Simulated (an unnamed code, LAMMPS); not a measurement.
# Na+ TFSI- in gamma-butyrolactone and tetrahydrofuran at 400 K (107 atoms): a short ab initio trajectory, part 3 of 4

How do the atoms of Na+ TFSI- in gamma-butyrolactone and tetrahydrofuran at 400 K (107 atoms) move, and what local order do they keep?

unnamed code; Kohn-Sham DFT, LDA, PAW (set soft_2), plane waves.

The cell: 2 N, 4 S, 17 O, 28 C, 12 F, 42 H and 2 Na. The network of contacts between molecules at the start is that of the classical potential that made the cell. The functional has no dispersion term. The density was typed from a rule of thumb and may lie off the real one at this temperature. The Brillouin zone is sampled at Γ only, in a cell whose shortest periodic width is 11 Å.

So far. Step 4 (Dynamics started at 400 K): Over the second half of 200 fs the temperature averages 474 K with swings of 31 K r.m.s. The conserved energy stays within 0.12 meV/atom, peak to peak. From first frame to last H has the largest mean square displacement, 1.2 Å² at the end; the farthest move is 2.51 Å. The mean temperature of 474 K lies well off the 400 K of the input: without a thermostat, the energy that the start releases heats the cell.

### Step 6. Single point at the last frame

The last frame is solved once more, with the analyses that the dynamics left out.

The input, input.yaml:

```yaml
crystal:
  lattice:
    - [10.90761, 0.0, 0.0]
    - [0.0, 10.90761, 0.0]
    - [0.0, 0.0, 10.90761]
  atoms:
    - { symbol: "N", position: [0.23517, 0.92643, 0.02629] }
    - { symbol: S, position: [0.11464, 0.8399, 0.01041] }
    - { symbol: O, position: [0.14095, 0.71117, 0.98844] }
    - { symbol: O, position: [0.00544, 0.89609, 0.9572] }
    - { symbol: C, position: [0.09665, 0.86113, 0.18223] }
    - { symbol: F, position: [0.2021, 0.82463, 0.2407] }
    - { symbol: F, position: [0.0163, 0.77406, 0.21091] }
    - { symbol: F, position: [0.06092, 0.96893, 0.21466] }
    - { symbol: S, position: [0.34245, 0.9393, 0.94172] }
    - { symbol: O, position: [0.45916, 0.94367, 0.01841] }
    - { symbol: O, position: [0.34823, 0.86327, 0.83216] }
    - { symbol: C, position: [0.3365, 0.09816, 0.90016] }
    - { symbol: F, position: [0.29149, 0.1489, 0.00455] }
    - { symbol: F, position: [0.44705, 0.14116, 0.88733] }
    - { symbol: F, position: [0.28134, 0.13215, 0.797] }
    - { symbol: "N", position: [0.20988, 0.17149, 0.51799] }
    - { symbol: S, position: [0.26166, 0.22268, 0.39168] }
    - { symbol: O, position: [0.19109, 0.3119, 0.31923] }
    - { symbol: O, position: [0.30925, 0.12171, 0.31028] }
    - { symbol: C, position: [0.39836, 0.29647, 0.45978] }
    - { symbol: F, position: [0.34138, 0.35356, 0.55799] }
    - { symbol: F, position: [0.44235, 0.38333, 0.39991] }
    - { symbol: F, position: [0.47388, 0.21135, 0.50183] }
    - { symbol: S, position: [0.07928, 0.11145, 0.5263] }
    - { symbol: O, position: [0.01948, 0.17157, 0.6347] }
    - { symbol: O, position: [0.00568, 0.11788, 0.41211] }
    - { symbol: C, position: [0.11403, 0.9464, 0.56843] }
    - { symbol: F, position: [0.01238, 0.88588, 0.55082] }
    - { symbol: F, position: [0.19539, 0.90979, 0.48262] }
    - { symbol: F, position: [0.14312, 0.91924, 0.67997] }
    - { symbol: C, position: [0.5512, 0.59482, 0.03057] }
    - { symbol: C, position: [0.41065, 0.55246, 0.03103] }
    - { symbol: C, position: [0.3712, 0.61346, 0.15157] }
    - { symbol: O, position: [0.43436, 0.72885, 0.15859] }
    - { symbol: C, position: [0.55708, 0.70682, 0.11723] }
    - { symbol: H, position: [0.62257, 0.52285, 0.05661] }
    - { symbol: H, position: [0.58114, 0.62615, 0.94305] }
    - { symbol: H, position: [0.41549, 0.45017, 0.02414] }
    - { symbol: H, position: [0.35001, 0.59457, 0.96021] }
    - { symbol: H, position: [0.39684, 0.55188, 0.22823] }
    - { symbol: H, position: [0.27322, 0.63385, 0.15851] }
    - { symbol: H, position: [0.61985, 0.68175, 0.18934] }
    - { symbol: H, position: [0.58294, 0.78795, 0.06783] }
    - { symbol: C, position: [0.86193, 0.51382, 0.49047] }
    - { symbol: C, position: [0.88787, 0.60256, 0.38136] }
    - { symbol: C, position: [0.97746, 0.5192, 0.30613] }
    - { symbol: O, position: [0.96035, 0.39329, 0.34073] }
    - { symbol: C, position: [0.86237, 0.38718, 0.43173] }
    - { symbol: H, position: [0.94178, 0.51454, 0.55807] }
    - { symbol: H, position: [0.77226, 0.53352, 0.53855] }
    - { symbol: H, position: [0.93645, 0.68948, 0.40397] }
    - { symbol: H, position: [0.80041, 0.62401, 0.33152] }
    - { symbol: H, position: [0.07321, 0.53722, 0.33391] }
    - { symbol: H, position: [0.96502, 0.54193, 0.2093] }
    - { symbol: H, position: [0.88128, 0.31457, 0.49678] }
    - { symbol: H, position: [0.77499, 0.37321, 0.37738] }
    - { symbol: C, position: [0.68934, 0.0391, 0.15248] }
    - { symbol: C, position: [0.60215, 0.1474, 0.18358] }
    - { symbol: C, position: [0.69125, 0.24777, 0.18178] }
    - { symbol: O, position: [0.80365, 0.20637, 0.21903] }
    - { symbol: C, position: [0.81383, 0.08922, 0.17982] }
    - { symbol: H, position: [0.66904, 0.96851, 0.22124] }
    - { symbol: H, position: [0.70007, 0.99684, 0.05436] }
    - { symbol: H, position: [0.57324, 0.13962, 0.28401] }
    - { symbol: H, position: [0.52636, 0.17502, 0.12454] }
    - { symbol: H, position: [0.66242, 0.32231, 0.24581] }
    - { symbol: H, position: [0.6897, 0.29517, 0.093] }
    - { symbol: H, position: [0.86389, 0.01979, 0.24228] }
    - { symbol: H, position: [0.8614, 0.08197, 0.09096] }
    - { symbol: O, position: [0.57512, 0.6481, 0.6581] }
    - { symbol: C, position: [0.47468, 0.64227, 0.61737] }
    - { symbol: C, position: [0.36096, 0.61097, 0.69139] }
    - { symbol: C, position: [0.2594, 0.60588, 0.60062] }
    - { symbol: C, position: [0.31779, 0.63692, 0.47352] }
    - { symbol: O, position: [0.45173, 0.64351, 0.4977] }
    - { symbol: H, position: [0.38376, 0.51727, 0.72419] }
    - { symbol: H, position: [0.34501, 0.67303, 0.77285] }
    - { symbol: H, position: [0.19162, 0.67684, 0.62117] }
    [... 23 atom lines left out ...]
    - { symbol: H, position: [0.67783, 0.79651, 0.69328] }
    - { symbol: H, position: [0.75322, 0.95257, 0.68791] }
    - { symbol: H, position: [0.81177, 0.90932, 0.46451] }
    - { symbol: H, position: [0.77871, 0.75, 0.48502] }
    - { symbol: Na, position: [0.38834, 0.9576, 0.23609] }
    - { symbol: Na, position: [0.00825, 0.2325, 0.22453] }
kpoints:
  mp_grid: { grid: [1, 1, 1] }
hamiltonian:
  xc: lda
scf:
  occupations: { method: fixed }
output:
  forces: true
  stress: true
  populations: true
  dos:
    method: { smearing: { sigma: 0.15 } }
    de: 0.1
    projected: { site_lists: { C: [C], F: [F], H: [H], "N": ["N"], Na: [Na] } }
  eigenvalues: true
  write_density: true
  write_potential: true
  volumetric_format: npy
```

On the command line:

```
$ dft run input.yaml --threads 4 --pin off --max-ram 8192MiB --backend cpu --events-out ev --progress --plain --runs-dir out
```

Log:

```text
[...]
Crystal: 107 atoms, lattice volume = 1297.743 Å³
Basis set: ecut = 420 eV, 25413 PW (Γ)
Bands: 303, of which v1, the nominal top of the filled ones, is band 196 counted from 1 (195 counted from 0)
Symmetry: 1 space group operations
[...]
k-points: 1
[...]
SCF iter   1: F=—  HF=-33563.790148 eV  |F-HF|=—  |Δ(HF+E_count)|=         —  Δρ=9.98e-3  dr2=1.34e0  ethr=1.77e-3  ⟨swp⟩=5.0  Hψ=1146  notcnv=0  defer=103
[...]
SCF iter  11: F=-33563.276097 eV  HF=-33563.276096 eV  |F-HF|=1.75e-7  |Δ(HF+E_count)|=   6.06e-7  Δρ=2.19e-6  dr2=7.62e-8  ethr=2.55e-11  ⟨swp⟩=20.0  Hψ=2943  notcnv=0
SCF 1 converged in 11 iterations: F = -33563.276097 eV  dr2 = 7.62e-8
[...]
WARN: The input density's exchange-correlation potential varies sharply where the density is thin. Do not read a vacuum level from v_tot or v_xc, or from such a field of the output density. On a cell that repeats whose density bears no net charge and no dipole along the vacuum's axis use v_es (v_loc + v_h of the components); [...]
SCF converged after 11 iterations
Free energy (F): -33563.276097 eV
[...]
Internal energy: -33563.276097 eV  (E = F + TS)
E sigma→0 (E₀):  -33563.276097 eV
Fermi energy:    -0.242567 eV
[...]
--- Forces (eV/Å), atoms counted from 1 ---
  atom   1  N     -2.60549811    -0.91653693     0.25113144
  atom   2  S     -0.12675719     0.74712599     1.53244243
  atom   3  O     -0.16649549     1.06162002    -0.09256442
  atom   4  O      1.45027958    -0.52276726     0.24484954
  atom   5  C      0.65288667    -2.98398394    -1.21169006
  atom   6  F     -0.75587256     1.07788271    -0.25556809
  atom   7  F     -0.78544950     0.33458141     0.67498516
  atom   8  F      0.10822746     0.41382423     0.43907557
  atom   9  S      5.44067441    -1.56569126    -0.41537909
  atom  10  O     -2.92069288     0.09916833    -1.57726688
  atom  11  O     -0.30912326     0.67636297     0.65388040
  atom  12  C      0.34038424     1.21599966     0.26954212
  atom  13  F     -0.46714181     0.70090956    -1.07389561
  atom  14  F      1.47814914     0.32382724     0.02327720
[...]
atom 106  Na     0.16996926    -0.60891598    -0.30242419
  atom 107  Na     0.12678004     0.32112008     0.08826278
  max |Σ_I F_I| component: 2.97e-4 eV/Å
--- Stress (GPa, compression-positive) ---
       -0.338512       2.156454      -0.670836
        2.156454      -1.596072      -0.937339
       -0.670836      -0.937339      -2.915448
  P = ⅓ Tr σ = -1.6167 GPa (-16.167 kbar)
--- Band table (eV) ---
[...]
--- Löwdin populations: 107 sites ---
  site symbol       q [e]
     0      N      5.9130
     1      S      3.8741
     2      O      6.6929
[...]
106     Na      8.2320
  spilling = 0.013120 (of n_electrons = 392.000000)
```

It took 19 s on 4 threads of Arm Neoverse V1, shared host; peak memory 1.4 GiB.

The program notes that the exchange-correlation potential is rough where the density is thin.

Read from the output:

```yaml
free_energy: -33563.2761 eV
free_energy_per_atom: -313.6755 eV/atom
scf_cycles: 11
pressure: -1.617 GPa
r_m_s_force_component: 1.057 eV/Å
longest_force: 5.677 eV/Å
fermi_energy: -0.2426 eV
spacing_of_highest_filled_and_lowest_empty_level: 4.067 eV
spilling_of_the_projection: 0.01312
```

Neighbours are counted within 1.34 Å (H-C), 1.85 Å (C-C), 1.73 Å (C-O), 1.62 Å (C-F), 2.21 Å (C-S), 1.93 Å (O-S), 3.08 Å (O-Na), 2.73 Å (F-Na), 2.02 Å (S-N), 3.15 Å (N-Na).

Length of the force by element and coordination:

| element | coordination | atoms | mean length of the force (eV/Å) | spread | least | most |
| --- | --- | --- | --- | --- | --- | --- |
| C | all | 28 | 1.96 | 1.00 | 0.465 | 4.78 |
| C | 3 | 3 | 2.33 | 0.324 | 2.05 | 2.78 |
| C | 4 | 25 | 1.92 | 1.05 | 0.465 | 4.78 |
| F | all | 12 | 1.44 | 0.646 | 0.613 | 3.31 |
| F | 1 | 11 | 1.45 | 0.674 | 0.613 | 3.31 |
| F | 2 | 1 | 1.34 | 0 | 1.34 | 1.34 |
| H | all | 42 | 1.01 | 0.575 | 0.205 | 2.97 |
| N | all | 2 | 2.06 | 0.717 | 1.34 | 2.77 |
| N | 2 | 1 | 1.34 | 0 | 1.34 | 1.34 |
| N | 3 | 1 | 2.77 | 0 | 2.77 | 2.77 |
| Na | all | 2 | 0.529 | 0.172 | 0.356 | 0.701 |
| Na | 5 | 1 | 0.356 | 0 | 0.356 | 0.356 |
| Na | 6 | 1 | 0.701 | 0 | 0.701 | 0.701 |
| O | all | 17 | 1.64 | 0.784 | 0.337 | 3.32 |
| O | 1 | 5 | 1.76 | 0.764 | 0.990 | 3.07 |
| O | 2 | 9 | 1.66 | 0.897 | 0.337 | 3.32 |
| O | 3 | 3 | 1.42 | 0.147 | 1.21 | 1.55 |
| S | all | 4 | 3.93 | 1.43 | 1.71 | 5.68 |

Löwdin charges by element and coordination (they lack the spilled electrons, 0.048 e an atom on average):

| element | coordination | atoms | mean charge (e) | spread | least | most |
| --- | --- | --- | --- | --- | --- | --- |
| C | all | 28 | -0.0047 | 0.382 | -0.371 | 0.703 |
| C | 3 | 3 | 0.571 | 0.0103 | 0.561 | 0.585 |
| C | 4 | 25 | -0.0737 | 0.344 | -0.371 | 0.703 |
| F | all | 12 | -0.192 | 0.0346 | -0.252 | -0.124 |
| F | 1 | 11 | -0.189 | 0.0346 | -0.252 | -0.124 |
| F | 2 | 1 | -0.225 | 0 | -0.225 | -0.225 |
| H | all | 42 | 0.195 | 0.0236 | 0.149 | 0.254 |
| N | all | 2 | -0.887 | 0.0257 | -0.913 | -0.862 |
| N | 2 | 1 | -0.862 | 0 | -0.862 | -0.862 |
| N | 3 | 1 | -0.913 | 0 | -0.913 | -0.913 |
| Na | all | 2 | 0.764 | 0.0044 | 0.759 | 0.768 |
| Na | 5 | 1 | 0.768 | 0 | 0.768 | 0.768 |
| Na | 6 | 1 | 0.759 | 0 | 0.759 | 0.759 |
| O | all | 17 | -0.519 | 0.201 | -0.788 | -0.262 |
| O | 1 | 5 | -0.645 | 0.130 | -0.727 | -0.387 |
| O | 2 | 9 | -0.509 | 0.217 | -0.788 | -0.262 |
| O | 3 | 3 | -0.341 | 0.0223 | -0.366 | -0.311 |
| S | all | 4 | 2.12 | 0.0364 | 2.08 | 2.17 |

Density of states as counts of states in windows of 1 eV (from the Fermi level), total and the larger projections:

| from (eV) | to (eV) | total | C p | F p | H s |
| --- | --- | --- | --- | --- | --- |
| -10 | -9 | 18.7 | 5.0 | 6.0 | 1.5 |
| -9 | -8 | 12.9 | 3.6 | 0.3 | 2.6 |
| -8 | -7 | 18.0 | 4.9 | 2.6 | 1.6 |
| -7 | -6 | 41.0 | 8.8 | 17.0 | 3.1 |
| -6 | -5 | 36.7 | 6.4 | 14.8 | 2.9 |
| -5 | -4 | 33.7 | 11.5 | 8.6 | 4.6 |
| -4 | -3 | 25.6 | 9.5 | 0.5 | 3.0 |
| -3 | -2 | 40.8 | 14.3 | 1.1 | 4.8 |
| -2 | -1 | 26.4 | 5.7 | 0.5 | 3.4 |
| -1 | 0 | 9.5 | 1.3 | 0.0 | 1.4 |
| 0 | 1 | 0.9 | 0.1 | 0.0 | 0.2 |
| 1 | 3 | 0.0 | 0.0 | 0.0 | 0.0 |
| 3 | 4 | 1.0 | 0.2 | 0.0 | 0.1 |
| 4 | 5 | 15.8 | 4.0 | 0.5 | 1.4 |

With fixed occupations the program's Fermi level is the highest filled level; weight inside the gap is the broadening of levels at its edges.

Between -26 and -10 eV lie 110 more states.

The stored curve holds about 375 of the 392 electrons; the rest, give or take the few that broadening carries across the Fermi level, lie in deeper levels below its range.

Not all projections were asked for or kept, so they needn't add up to the total.

The levels nearest the highest filled one (over half full), pooled over k-points and spins:

| level less the highest filled one (eV) | occupation |
| --- | --- |
| -1.01 | 2 |
| -0.956 | 2 |
| -0.645 | 2 |
| -0.311 | 2 |
| -0.0806 | 2 |
| 0 | 2 |
| 4.07 | 0 |
| 4.24 | 0 |
| 4.31 | 0 |
| 4.33 | 0 |
| 4.42 | 0 |
| 4.51 | 0 |

Valence density in the ab plane at fractional z = 0.018, with atoms of N and S and O and F and C and H within 0.2 Å of it. It is the smooth field of the valence electrons, not physical close to the nuclei.

Values in units of 1e0 e/Å³, 13 rows by 16 columns, each cell a mean:
```
0.5 0.3 0.5 2.4 2.2 0.8 1.8 5.5 1.4 0.1 0.1 0.2 0.0 0.0 0.0 0.3
1.2 0.9 1.1 1.8 1.4 0.4 0.6 1.4 0.4 0.1 0.0 0.0 0.0 0.0 0.1 0.5
0.4 0.9 1.2 0.4 0.1 0.0 0.0 0.1 0.1 0.2 0.1 0.0 0.0 0.0 0.0 0.1
0.1 1.4 3.8 0.8 0.1 0.0 0.0 0.1 0.2 0.3 0.1 0.0 0.0 0.0 0.0 0.0
0.0 0.4 0.9 0.2 0.1 0.2 0.4 0.4 0.9 0.9 0.2 0.0 0.0 0.0 0.0 0.0
0.0 0.0 0.0 0.0 0.1 0.6 1.6 1.3 1.3 1.3 0.4 0.0 0.0 0.0 0.0 0.0
0.0 0.0 0.0 0.0 0.0 0.3 1.4 0.8 0.3 0.4 0.2 0.0 0.0 0.0 0.0 0.0
0.4 0.1 0.0 0.0 0.0 0.1 0.5 0.3 0.0 0.0 0.0 0.0 0.0 0.0 0.1 0.4
2.8 0.3 0.0 0.0 0.0 0.0 0.0 0.0 0.0 0.0 0.0 0.0 0.0 0.0 0.3 3.2
0.7 0.1 0.0 0.0 0.1 0.1 0.0 0.0 0.0 0.0 0.0 0.1 0.0 0.0 0.1 0.9
0.0 0.0 0.0 0.4 4.4 2.5 0.1 0.0 0.0 0.0 0.0 0.0 0.0 0.0 0.0 0.0
0.0 0.0 0.0 0.3 3.7 2.0 0.1 0.0 0.0 0.0 0.0 0.0 0.0 0.1 0.0 0.0
0.0 0.0 0.1 0.2 0.3 0.2 0.3 0.6 0.2 0.0 0.1 0.2 0.1 0.0 0.0 0.0
```
Columns run along a (10.9 Å), rows up along b (10.9 Å). Atoms in or near the plane, at fractional coordinates: N at (0.24, 0.93), S at (0.11, 0.84), O at (0.46, 0.94), F at (0.29, 0.15), C at (0.55, 0.59), C at (0.41, 0.55), H at (0.42, 0.45).

Electrostatic potential energy in the ab plane at fractional z = 0.018, with atoms of N and S and O and F and C and H within 0.2 Å of it. With pseudopotentials it is smooth inside the atoms' cores, unlike the true potential.

Ten even steps from '_' (-43 eV) to '@' (6 eV), each cell a mean:
```
@@@@@@@@@@%%==::--********..__::##@@@@@@@@%%%%@@@@@@@@@@@@@@@@
##%%##****++______==++++++____..##@@@@@@@@@@@@@@@@@@@@@@@@@@@@
**++::__..--::..::######%%**++##@@@@@@@@@@@@@@@@@@@@@@@@@@@@%%
%%==__......**##%%@@@@@@@@@@@@@@@@@@@@@@@@@@@@@@@@@@@@@@@@@@@@
%%**..____--##@@@@@@@@@@@@@@@@@@@@@@@@@@@@@@@@@@@@@@@@@@@@@@@@
@@%%**--..==%%@@@@@@@@@@@@@@@@@@@@@@@@@@@@@@@@@@@@@@@@@@@@@@@@
@@@@%%::__..##@@@@@@@@@@@@@@@@@@@@@@@@@@@@@@@@@@@@@@@@@@@@@@@@
@@@@@@++::==%%@@@@@@@@@@@@@@@@@@%%%%%%@@@@@@@@@@@@@@@@@@@@@@@@
@@@@@@@@@@@@@@@@@@@@@@@@%%%%%%##--::==%%@@@@@@@@@@@@@@@@@@@@@@
@@@@@@@@@@@@@@@@@@@@%%**::::**++____..##@@@@@@@@@@@@@@@@@@@@@@
@@@@@@@@@@@@@@@@@@@@%%--____--**--::==##%%@@@@@@@@@@@@@@@@@@@@
@@@@@@@@@@@@@@@@@@@@@@**::::**%%%%%%%%##%%@@@@@@@@@@@@@@@@@@@@
@@@@@@@@@@@@@@@@@@@@@@%%==::##@@@@@@@@@@@@@@@@@@@@@@@@@@@@@@@@
@@@@@@@@@@@@@@@@@@@@@@%%==--%%@@@@@@@@@@@@@@@@@@@@@@@@@@@@@@@@
**%%@@@@@@@@@@@@@@@@@@@@@@@@@@@@@@@@@@@@@@@@@@@@@@@@@@@@@@%%**
__++@@@@@@@@@@@@@@@@@@@@@@@@@@@@@@@@@@@@@@@@@@@@@@@@@@@@@@==__
..**@@@@@@@@@@@@@@@@@@@@@@@@@@@@@@@@@@@@@@@@@@@@@@@@@@@@@@==__
##@@@@@@@@@@@@@@@@@@@@@@@@@@@@@@@@@@@@@@@@@@@@@@@@@@@@@@@@@@##
@@@@@@@@@@@@@@@@%%##@@@@@@@@@@@@@@@@@@@@@@@@@@@@@@@@@@@@@@@@@@
@@@@@@@@@@@@@@##::..--%%@@@@@@@@@@@@@@@@@@@@@@@@@@@@@@@@@@@@@@
@@@@@@@@@@@@@@**____::##@@@@@@@@@@@@@@@@@@@@@@@@@@@@@@@@@@@@@@
@@@@@@@@@@@@@@@@**==**%%@@@@@@@@@@@@@@@@@@@@@@@@@@@@@@@@@@@@@@
@@@@@@@@@@@@@@@@@@@@%%@@@@@@@@@@@@@@@@@@@@@@@@@@@@@@@@@@@@@@@@
@@@@@@@@@@@@@@@@%%%%%%%%%%%%##%%@@@@@@@@@@####@@@@@@@@@@@@@@@@
```
Columns run along a (10.9 Å; values clipped at the 3rd and 97th percentile), rows up along b (10.9 Å). Atoms in or near the plane, at fractional coordinates: N at (0.24, 0.93), S at (0.11, 0.84), O at (0.46, 0.94), F at (0.29, 0.15), C at (0.55, 0.59), C at (0.41, 0.55), H at (0.42, 0.45).

Mean Löwdin charges: C -0.00, F -0.19, H +0.19, N -0.89, Na +0.76, O -0.52 e (they miss 1.3 % of the electrons, so they add up to more than the cell's charge).

(Part 3 of 4 ends here.)

[Logs are printed without paths, hosts, clocks, repeated set-up lines and the standing remarks that a program may print on its own settings, such as how far it seeks lower states.]

[Hosts, paths, dates, database ids (printed as entryN), source tags and the programs' standing remarks are cut or masked in the printed files.]
